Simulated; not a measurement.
# Grüneisen parameters and expansion of ZrB2 (P6/mmm), part 2 of 4

Which modes of ZrB2 drive its thermal expansion?

DFT PBEsol, scalar-relativistic, plane waves, PAW; PAW set soft_1.

So far. Step 2 (Probe on a coarse mesh): The start is under -3.8 GPa at this level and looks like a metal on this mesh. Step 4 (Tight relaxation): The residual pressure is 0.0021 GPa, small enough for phonons.

**5. Lattice dynamics at this volume, V/V0 1**

Phonons at this volume give one point of F(V, T); meshes stay fixed along the series.

input.yaml

```yaml
crystal:
  lattice:
    - [3.1547371425, 0.0, 0.0]
    - [-1.5773685713, 2.7320825077, 0.0]
    - [0.0, 0.0, 3.5074337019]
  atoms:
    - { symbol: Zr, position: [0.0, 0.0, 0.0] }
    - { symbol: B, position: [0.3333333333, 0.6666666667, 0.5] }
    - { symbol: B, position: [0.6666666667, 0.3333333333, 0.5] }
kpoints:
  mp_grid: { grid: [15, 15, 12] }
hamiltonian:
  xc: pbesol
  pseudopotentials: { kind: paw, paw: { folder: soft_1 }, xc_functional: pbe }
scf:
  occupations: { method: methfessel_paxton, width: 0.2 }
  lower_state_search: "off"
output:
  eigenvalues: true
phonons:
  method: dfpt
  qmesh: [3, 3, 4]
  temperatures: { t_max: 1000, t_step: 50 }
  qpath:
    path:
      - [[0.0, 0.0, 0.0], [0.5, 0.0, 0.0], [0.33333333, 0.33333333, 0.0], [0.0, 0.0, 0.0], [0.0, 0.0, 0.5], [0.5, 0.0, 0.5], [0.33333333, 0.33333333, 0.5], [0.0, 0.0, 0.5]]
      - [[0.5, 0.0, 0.5], [0.5, 0.0, 0.0]]
      - [[0.33333333, 0.33333333, 0.0], [0.33333333, 0.33333333, 0.5]]
    npoints: 10
```

The run is started by

```
$ dft run input.yaml --threads 18 --pin off --max-ram 92160MiB --backend cuda --events-out ev --progress --plain --runs-dir out --max-vram 78GiB
```

Numbers of over 12 decimals in the logs are rounded to 6 here.

The program printed:

```text
Warning: phonons: the dynamical matrix that this run interpolates holds no multipole term above the dipole-dipole one, and a site of this crystal is no centre of inversion, so its interpolated transverse optical and acoustic branches and sound speeds can stay off near Gamma, and the density of states and the thermodynamics with them. What a run solves at a wave vector of phonons.qpoints, Gamma apart, where the deck admits one, is free of this, and under fd what a larger phonons.supercell samples
[...]
Crystal: 3 atoms, lattice volume = 30.231 Å³
Basis set: ecut = 420 eV, 563 PW (Γ), exchange–correlation on 48×48×48 points (8 copies of the dense FFT grid, shifted against one another)
Bands: 13, of which v1, the nominal top of the filled ones, is band 9 counted from 1 (8 counted from 0)
Symmetry: 24 space group operations
k-points: 189 of 2700
[...]
SCF iter   1: F=—  HF=-4437.738406 eV  |F-HF|=—  |Δ(HF+E_count)|=         —  Δρ=5.50e-2  dr2=1.67e0  ethr=3.10e-3  ⟨swp⟩=5.0  Hψ=12022  notcnv=0
[...]
SCF iter   2: F=—  HF=-4437.353267 eV  |F-HF|=—  |Δ(HF+E_count)|=   3.85e-1  S|Δr|=    0.00e0  Δρ=2.76e-2  dr2=3.82e-1  ethr=3.10e-3  ⟨swp⟩=2.1  Hψ=4778  notcnv=0
[...]
SCF iter   8: F=-4437.242805 eV  HF=-4437.242805 eV  |F-HF|=0.00e0  |Δ(HF+E_count)|=  4.91e-11  S|Δr|=    0.00e0  Δρ=1.89e-7  dr2=4.23e-12  ethr=1.00e-12  ⟨swp⟩=3.9  Hψ=11765  notcnv=0
SCF 1 converged in 8 iterations: F = -4437.242805 eV  dr2 = 4.23e-12
[...]
SCF iter   4: F=-4437.242805 eV  HF=-4437.242805 eV  |F-HF|=1.82e-12  |Δ(HF+E_count)|=  9.09e-12  S|Δr|=    0.00e0  Δρ=2.37e-8  dr2=4.95e-14  ethr=1.00e-12  ⟨swp⟩=2.4  Hψ=7156  notcnv=0
SCF 2 converged in 4 iterations: F = -4437.242805 eV  dr2 = 4.95e-14
phonons: the bands overlap, so this run is a metal and interpolates without the dipole-dipole term. If the crystal is really an insulator or semiconductor, its LO-TO splitting is missing
[...]
NSCF: frozen V_eff on 189 k-points, pencils in batches of 32, up to order 52
[...]
NSCF: frozen V_eff on 189 k-points
[...]
DFPT response loops at q = (0, 0, 0) (fractional): preconditioner auto → Kerker (q_TF=auto, 2.502 Å⁻¹) (partly filled bands, converged f_vac=0.000); β = 1.00, the filter's whole step (`scf.mixing.beta` (0.50) is not read by the response loops under this deck's `scf.mixing.preconditioner`; to damp them name `kerker` or `kerker_dos`, under which they read `scf.mixing.beta`, and type it under 1.00, their step now; both keys bind the ground state too); Anderson in place of MSR1; while a model of the screening serves, it and β = 1 on shorter waves in the place of filter and β
[...]
SCF converged after 8 iterations
[...]
Free energy (F): -4437.242805 eV
[...]
Internal energy: -4437.243327 eV  (E = F + TS)
E sigma→0 (E₀):  -4437.242936 eV
Entropy (-TS):   0.000522 eV (0.174 meV/atom)
Fermi energy:    15.918435 eV
[...]
--- Band table (eV; the first three rows and the last of 189) ---
  k-point 0: bands = [... 5 lower, 13.2613, 13.2613, 13.2837, 13.6440, 19.4014, 19.4014, 20.2325, 20.2325]
  k-point 1: bands = [... 5 lower, 12.5607, 13.3282, 13.3282, 14.3340, 18.8270, 18.8270, 20.0089, 20.0089]
  k-point 2: bands = [... 5 lower, 11.6505, 13.5267, 13.5267, 15.1700, 17.9646, 17.9646, 19.4189, 19.4189]
  k-point 188: bands = [... 5 lower, 7.1441, 11.0116, 13.2599, 13.2599, 20.1312, 22.1556, 22.1556, 22.6750]
--- Phonons (Γ-DFPT): 4 representative perturbations + reference (Σ response iterations 16) ---
  ASR residual: 1.779e-4 → 0.000e0 eV/Å²; symmetrization residual: 6.584e-10 eV/Å²
  ASR residual per site (eV/Å²): 1.78e-4 3.89e-6 3.89e-6
  Γ frequencies (cm⁻¹): 0.00 0.00 0.00 461.80 461.80 480.55 570.96 787.48 787.48
--- Phonons (arbitrary-q DFPT): 9 irreducible q on the 3×3×4 mesh ---
  q = [0.0000, 0.0000, 0.0000] (star 1, of the zone-centre solve; hermiticity 4.18e-11, symmetrization 2.09e-11): -0.00 0.00 0.00 461.80 461.80 480.55 570.96 787.48 787.48
  q = [0.0000, 0.0000, 0.2500] (star 2, 4 solved perturbations in 1596 linear systems a pass and spin channel, the states on 324 of 2700 k-point pairs; hermiticity 2.71e-10, symmetrization 1.36e-10): 145.81 145.81 182.91 441.29 441.29 498.14 606.38 792.34 792.34
[...]
sum rule: each row above includes the acoustic sum rule's correction from the zone centre's row sums; it moved no ω² by more than (0.73 cm⁻¹)²
  mesh force constants: q→R imaginary residual 0.00e0; ASR residual 1.779e-4 → 0.000e0 eV/Å²; symmetrization residual 2.842e-14 eV/Å²
  interpolated dispersion: 93 rows × 9 modes
  density of states and harmonic sums: on the 24×24×20 q-mesh, interpolated from the force constants of a 3×3×4 supercell (no non-analytic term)
  largest difference from the sums on the solved wave vectors: F 1.49e-2 eV, S 2.20e-5 and C_V 7.16e-6 eV/K
  zero-point energy: 0.273410 eV/cell   skipped modes (ω ≤ 0): 3   left out of the sums: 2.89e-5 of the cell's modes: C_V's classical limit lies that fraction below 3 k_B per atom; for a crystal, a wire or a layer, F and S can be off by more, and a phonons.interpolated_qmesh denser along its periods is the remedy for the sampling
```

Wall time 5.4 s (1 × NVIDIA GB200 with 18 threads of Arm Neoverse V2, shared host); peak memory 1.9 GiB.

Numbers from this step:

* lowest frequency on the path: 0 cm⁻¹
* zero-point energy: 0.2734 eV/cell
* point group: 6/mmm
* highest frequency: 792.7 cm⁻¹
* Debye temperature from the second moment: 986 K

No LO-TO term. The phonon branches at the labelled points (cm⁻¹):

```csv
point,branch 1,branch 2,branch 3,branch 4,branch 5,branch 6,branch 7,branch 8,branch 9
Γ,0,0,0,462,462,481,571,788,788
halfway,172,173,234,482,502,547,562,751,790
M,231,239,286,519,532,549,705,707,736
halfway,244,244,280,536,548,558,676,710,741
K,251,266,266,544,544,632,657,657,757
halfway,192,194,248,499,508,560,564,751,779
Γ,0,0,0,462,462,481,571,788,788
halfway,146,146,183,441,441,498,606,792,792
A,216,216,242,414,414,505,626,792,792
halfway,230,232,235,471,528,536,617,760,778
L,234,251,255,518,554,601,678,724,731
halfway,237,255,258,557,560,594,672,701,737
H,240,260,260,577,577,624,659,659,742
halfway,230,237,240,496,534,556,614,755,769
A,216,216,242,414,414,505,626,792,792
jump to L,234,251,255,518,554,601,678,724,731
halfway,237,240,268,517,543,572,690,718,730
M,231,239,286,519,532,549,705,707,736
jump to K,251,266,266,544,544,632,657,657,757
halfway,241,263,263,557,557,627,659,659,747
H,240,260,260,577,577,624,659,659,742
```

The phonon branches as a text plot (rows in cm⁻¹):

```
    776 |******        ****************          *****
    743 |   ** **********             ************    * *********
    710 |     *****                      ***   *      ******
    677 |      * *** *                  ***** *       ***
    644 |     *     **                       ***            *****
    611 |          * ***       ************ *** *******       ***
    578 |*****    *     *******       *    ******      **     ***
    545 |   **************           *******   ***    ********
    512 |   *****     *****    ******* ***      ************
    479 |*****           ******     ***           **
    446 |                   ****   **              **
    413 |                       ****                 *
    380 |
    347 |
    314 |
    281 |     *********                                 *****
    248 |   ** **********        ********************************
    215 |     **       * *      ********         *****     *
    182 |   **          ***    **
    149 |  *             *     *
    116 | **              *   *
     83 | *                * **
     50 |*                 * *
     17 |                   *
         Γ      M   K       Γ     A      L   H      A|L   M|K   H
```

Tetrahedra on 24 24 20, mean over bins of 10 cm⁻¹. The phonon density of states by wavenumber; read off at these points:

```csv
wavenumber (cm⁻¹),phonon density of states (1/cm⁻¹/cell)
5,0
25,3.0e-5
45,1.8e-4
65,4.1e-4
95,9.7e-4
115,0.00155
135,0.00241
155,0.00371
175,0.00588
195,0.00993
215,0.0203
235,0.0620
265,0.0252
285,0.00267
305,0
325,0
345,0
365,0
385,0
415,3.1e-4
435,0.00223
455,0.00538
475,0.009
495,0.0142
515,0.0276
535,0.0334
555,0.0348
565,0.0257
585,0.0192
605,0.0166
625,0.00831
645,0.00753
665,0.00947
685,0.00487
705,0.00453
735,0.0296
745,0.0393
755,0.0215
775,0.0184
785,0.0255
795,0.00718
```

Harmonic. Thermo, by row:

```csv
T (K),F_vib (meV/atom),S (J/mol-atom/K),C_V (J/mol-atom/K)
0,91.14,0,0
50,91.12,0.167,0.651
100,90.73,1.565,3.928
150,89.35,3.824,7.452
200,86.7,6.436,10.81
250,82.66,9.166,13.67
300,77.21,11.87,15.93
350,70.38,14.46,17.67
400,62.25,16.91,19
450,52.89,19.21,20.02
500,42.37,21.36,20.81
550,30.77,23.37,21.44
600,18.16,25.26,21.94
650,4.61,27.03,22.34
700,-9.84,28.7,22.67
750,-25.12,30.28,22.94
800,-41.2,31.76,23.17
850,-58.03,33.17,23.36
900,-75.57,34.51,23.52
950,-93.79,35.79,23.66
1000,-112.7,37.01,23.78
```

Phonopy on the run's constants, 21x21x17 mesh, Gaussian sigma 6.0 cm⁻¹. Table of modes by wavenumber; read off at these points; values in 1/cm⁻¹/cell:

```csv
wavenumber (cm⁻¹),B,Zr
0.0,9.0e-6,2.0e-5
20.0,0,0
40.0,3.5e-5,1.7e-4
60.0,4.6e-5,2.2e-4
80.0,1.3e-4,6.1e-4
100.0,2.0e-4,9.9e-4
120.0,2.5e-4,0.00144
140.0,3.7e-4,0.00237
160.0,4.6e-4,0.00364
180.0,6.0e-4,0.00616
200.0,7.2e-4,0.0109
220.0,8.2e-4,0.0253
237.3,7.5e-4,0.0533
240.0,6.5e-4,0.0511
260.0,4.2e-4,0.0333
280.0,8.3e-5,0.00935
300.0,0,4.8e-5
320.0,0,0
340.0,0,0
360.0,0,0
380.0,0,0
400.0,9.4e-6,0
420.0,8.7e-4,1.7e-5
440.0,0.00270,1.6e-4
460.0,0.00652,6.5e-4
480.0,0.00961,7.3e-4
500.0,0.0158,9.7e-4
520.0,0.0269,8.3e-4
540.0,0.0316,6.3e-4
547.6,0.0329,5.5e-4
560.0,0.0297,2.6e-4
580.0,0.0194,7.0e-5
600.0,0.0181,5.0e-5
620.0,0.0113,4.0e-5
640.0,0.00699,4.6e-5
660.0,0.00924,6.0e-5
680.0,0.00693,3.8e-5
700.0,0.00513,1.0e-5
720.0,0.0149,4.8e-5
740.0,0.0343,1.2e-4
760.0,0.0199,2.6e-5
780.0,0.0205,2.0e-5
784.4,0.0218,2.0e-5
800.0,0.00332,3.8e-7
820.0,0,0
```

No LO-TO term. The modes at Γ (shares of kinetic energy by element, %):

```csv
mode,frequency (cm⁻¹),symmetry,Zr %,B %
1,0.0,-,81,19
2,0.0,-,81,19
3,0.0,-,81,19
4,461.8,E1u,19,81
5,461.8,E1u,19,81
6,480.6,A2u,19,81
7,571.0,B1g,0,100
8,787.5,E2g,0,100
9,787.5,E2g,0,100
```

Displacements in mode 5 (461.8 cm⁻¹), the largest set to 1:
```
Zr1  0.00 -0.24  0.00
B2   0.00  1.00  0.00
B3   0.00  1.00  0.00
```

Displacements in mode 8 (787.5 cm⁻¹), the largest set to 1:
```
Zr1  0.00  0.00  0.00
B2   0.07 -1.00  0.00
B3  -0.07  1.00  0.00
```

No mode is imaginary beyond numerical noise at the solved wavevectors.

**6. Relaxing at fixed volume, V/V0 1.015**

The volume is fixed at the new value while shape and atoms relax, so that only the volume differs between members of the series.

input.yaml, the sections that differ from step 5:

```yaml
crystal:
  lattice:
    - [3.1704326106, 0.0, 0.0]
    - [-1.5852163053, 2.7456751817, 0.0]
    - [0.0, 0.0, 3.5248839081]
  atoms:
    - { symbol: Zr, position: [0.0, 0.0, 0.0] }
    - { symbol: B, position: [0.3333333333, 0.6666666667, 0.5] }
    - { symbol: B, position: [0.6666666667, 0.3333333333, 0.5] }
output:
  forces: true
  stress: true
  eigenvalues: true
relax:
  adjacent_minimum: "off"
  f_tol: 0.001
  max_steps: 60
  cell: { stress_tol: 0.01, fix: [volume] }
# kpoints, hamiltonian, scf: as in step 5
# phonons: removed
```

The program printed:

```text
[...]
Crystal: 3 atoms, lattice volume = 30.684 Å³
Basis set: ecut = 420 eV, 575 PW (Γ), exchange–correlation on 48×48×48 points (8 copies of the dense FFT grid, shifted against one another)
Bands: 13, of which v1, the nominal top of the filled ones, is band 9 counted from 1 (8 counted from 0)
Symmetry: 24 space group operations
[...]
k-point 188: bands = [... 5 lower, 6.9642, 10.7797, 13.0188, 13.0188, 19.7943, 21.7672, 21.7672, 22.3053]
--- Relaxed structure (3 steps of the walk, 3 accepted, 1 SCFs on fresh bases) ---
[...]
cell:  # Å, volume = 30.6840 Å³
    - [3.169481, 0, 0.0]
    - [-1.584740, 2.744851, 0]
    - [0.0, 0, 3.527001]
  atoms:
    - { symbol: Zr, position: [0, 0, 0] }
    - { symbol: B, position: [0.333333, 0.666667, 0.500000] }
    - { symbol: B, position: [0.666667, 0.333333, 0.500000] }
[key lines of the parts left out:]
SCF converged after 4 iterations
Free energy (F): -4437.237646 eV
Fermi energy:    15.674164 eV
P = ⅓ Tr σ = -3.6103 GPa (-36.103 kbar)
```

Elapsed: 2.9 s, on 1 × NVIDIA GB200 with 18 threads; peak memory 1.1 GiB; 13 s of CPU time.

Little changed from the start: no atom moved by 0.005 Å and no cell edge by 0.1 %.

**7. Phonons, V/V0 1.015**

The same q-mesh and k-mesh are kept at every volume, so that much of their error can cancel in the differences.

input.yaml, the sections that differ from step 6:

```yaml
crystal:
  lattice:
    - [3.169480807, 0.0, 0.0]
    - [-1.5847404035, 2.7448508957, 0.0]
    - [0.0, 0.0, 3.52700129]
  atoms:
    - { symbol: Zr, position: [0.0, 0.0, 0.0] }
    - { symbol: B, position: [0.3333333333, 0.6666666667, 0.5] }
    - { symbol: B, position: [0.6666666667, 0.3333333333, 0.5] }
output:
  eigenvalues: true
phonons:
  method: dfpt
  qmesh: [3, 3, 4]
  temperatures: { t_max: 1000, t_step: 50 }
  qpath:
    path:
      - [[0.0, 0.0, 0.0], [0.5, 0.0, 0.0], [0.33333333, 0.33333333, 0.0], [0.0, 0.0, 0.0], [0.0, 0.0, 0.5], [0.5, 0.0, 0.5], [0.33333333, 0.33333333, 0.5], [0.0, 0.0, 0.5]]
      - [[0.5, 0.0, 0.5], [0.5, 0.0, 0.0]]
      - [[0.33333333, 0.33333333, 0.0], [0.33333333, 0.33333333, 0.5]]
    npoints: 10
# kpoints, hamiltonian, scf: as in step 6
# relax: removed
```

The program printed:

```text
[...]
Crystal: 3 atoms, lattice volume = 30.684 Å³
Basis set: ecut = 420 eV, 575 PW (Γ), exchange–correlation on 48×48×48 points (8 copies of the dense FFT grid, shifted against one another)
Bands: 13, of which v1, the nominal top of the filled ones, is band 9 counted from 1 (8 counted from 0)
Symmetry: 24 space group operations
k-points: 189 of 2700
[...]
k-point 188: bands = [... 5 lower, 6.9642, 10.7797, 13.0188, 13.0188, 19.7943, 21.7672, 21.7672, 22.3053]
[...]
ASR residual: 1.378e-4 → 0.000e0 eV/Å²; symmetrization residual: 6.350e-12 eV/Å²
  ASR residual per site (eV/Å²): 1.38e-4 5.70e-6 5.70e-6
  Γ frequencies (cm⁻¹): 0.00 0.00 0.00 452.44 452.44 467.14 561.14 770.91 770.91
--- Phonons (arbitrary-q DFPT): 9 irreducible q on the 3×3×4 mesh ---
[...]
interpolated dispersion: 93 rows × 9 modes
[...]
[key lines of the parts left out:]
SCF converged after 8 iterations
Free energy (F): -4437.237646 eV
Fermi energy:    15.674164 eV
```

The job ended after 5.5 s (1 × NVIDIA GB200 with 18 threads; peak memory 1.8 GiB; 21 s of CPU time).

No LO-TO term. Phonon branches along the path, in cm⁻¹:

```csv
point,branch 1,branch 2,branch 3,branch 4,branch 5,branch 6,branch 7,branch 8,branch 9
Γ,0,0,0,452,452,467,561,771,771
halfway,169,169,229,473,489,537,552,734,774
M,226,233,280,512,522,539,686,692,725
halfway,239,239,275,526,538,550,661,700,722
K,245,261,261,534,534,625,644,644,738
halfway,188,191,243,490,496,550,554,733,764
Γ,0,0,0,452,452,467,561,771,771
halfway,143,143,178,432,432,486,597,776,776
A,211,211,236,405,405,493,617,775,775
halfway,224,228,230,463,516,526,608,743,763
L,228,246,250,511,543,592,662,712,713
halfway,231,250,253,549,549,585,657,690,719
H,234,255,255,567,567,618,646,646,724
halfway,224,233,235,487,522,545,605,738,754
A,211,211,236,405,405,493,617,775,775
jump to L,228,246,250,511,543,592,662,712,713
halfway,232,235,263,510,532,562,674,699,720
M,226,233,280,512,522,539,686,692,725
jump to K,245,261,261,534,534,625,644,644,738
halfway,235,258,258,547,547,620,646,646,728
H,234,255,255,567,567,618,646,646,724
```

The phonon branches as a text plot (rows in cm⁻¹):

```
    760 |******        *****************         *****
    728 |   ** ***********           *************    ***********
    695 |     *****                       **   *       *****
    663 |      * *** *                  ***** *       ***
    631 |     *     **           ***         ***    **      *****
    598 |          * ***       **   ********* ******  *
    566 |*****    *     *******       *     *****      **     ***
    534 |   ************ *           *******   ***    ********
    501 |   *****     *****    ******* ***      ************
    469 |*****           ******     ***           **
    437 |                   ****   **              **
    404 |                       ****                 *
    372 |
    340 |
    307 |
    275 |     *********                                 ******
    243 |   ** **********        ****************** *************
    210 |     **       * *      ********        ******     *
    178 |   **          ***    **
    146 |  *             *     *
    113 | **              *   *
     81 | *                * **
     49 |*                 * *
     16 |                   *
         Γ      M   K       Γ     A      L   H      A|L   M|K   H
```

No mode is imaginary beyond numerical noise at the solved wavevectors. The highest zone-centre mode (no LO–TO term) moved by -2.1 % for a volume change of +1.5 %.

**8. A cell at another volume, V/V0 0.985**

The volume is fixed at the new value while shape and atoms relax, so that only the volume differs between members of the series.

The cell differs from the one that the last finished run ended in (a 3.169 → 3.139 Å, b 3.169 → 3.139 Å, c 3.527 → 3.490 Å).

input.yaml, the sections that differ from step 7:

```yaml
crystal:
  lattice:
    - [3.1388839245, 0.0, 0.0]
    - [-1.5694419623, 2.7183532182, 0.0]
    - [0.0, 0.0, 3.4898081095]
  atoms:
    - { symbol: Zr, position: [0.0, 0.0, 0.0] }
    - { symbol: B, position: [0.3333333333, 0.6666666667, 0.5] }
    - { symbol: B, position: [0.6666666667, 0.3333333333, 0.5] }
output:
  forces: true
  stress: true
  eigenvalues: true
relax:
  adjacent_minimum: "off"
  f_tol: 0.001
  max_steps: 60
  cell: { stress_tol: 0.01, fix: [volume] }
# kpoints, hamiltonian, scf: as in step 7
# phonons: removed
```

The program printed:

```text
[...]
Crystal: 3 atoms, lattice volume = 29.777 Å³
Basis set: ecut = 420 eV, 563 PW (Γ), exchange–correlation on 48×48×48 points (8 copies of the dense FFT grid, shifted against one another)
Bands: 13, of which v1, the nominal top of the filled ones, is band 9 counted from 1 (8 counted from 0)
Symmetry: 24 space group operations
[...]
--- Relaxed structure (3 steps of the walk, 3 accepted, 1 SCFs on fresh bases) ---
[...]
cell:  # Å, volume = 29.7771 Å³
    - [3.139785, 2.887588642216507e-11, 0.0]
    - [-1.569892, 2.719133, 0.0]
    - [0.0, 0.0, 3.487806]
  atoms:
    - { symbol: Zr, position: [0, 0, 0.0] }
    - { symbol: B, position: [0.333333, 0.666667, 0.5] }
    - { symbol: B, position: [0.666667, 0.333333, 0.5] }
[key lines of the parts left out:]
SCF converged after 4 iterations
Free energy (F): -4437.237368 eV
Fermi energy:    16.168988 eV
P = ⅓ Tr σ = 3.8923 GPa (38.923 kbar)
```

Wall time 3 s (1 × NVIDIA GB200 with 18 threads); peak memory 1 GiB; 13 s of CPU time.

Little changed from the start: no atom moved by 0.005 Å and no cell edge by 0.1 %.

[end of part 2 of 4]

[Logs are printed without paths, hosts, clocks, repeated set-up lines and the standing remarks that a program may print on its own settings, such as how far it seeks lower states.]

[Hosts, paths, dates, database ids (printed as entryN), source tags and the programs' standing remarks are cut or masked in the printed files.]

[A step with changed settings may run another functional than the one named; its input shows which.]

[Of the runs on displaced cells, only some may be shown.]
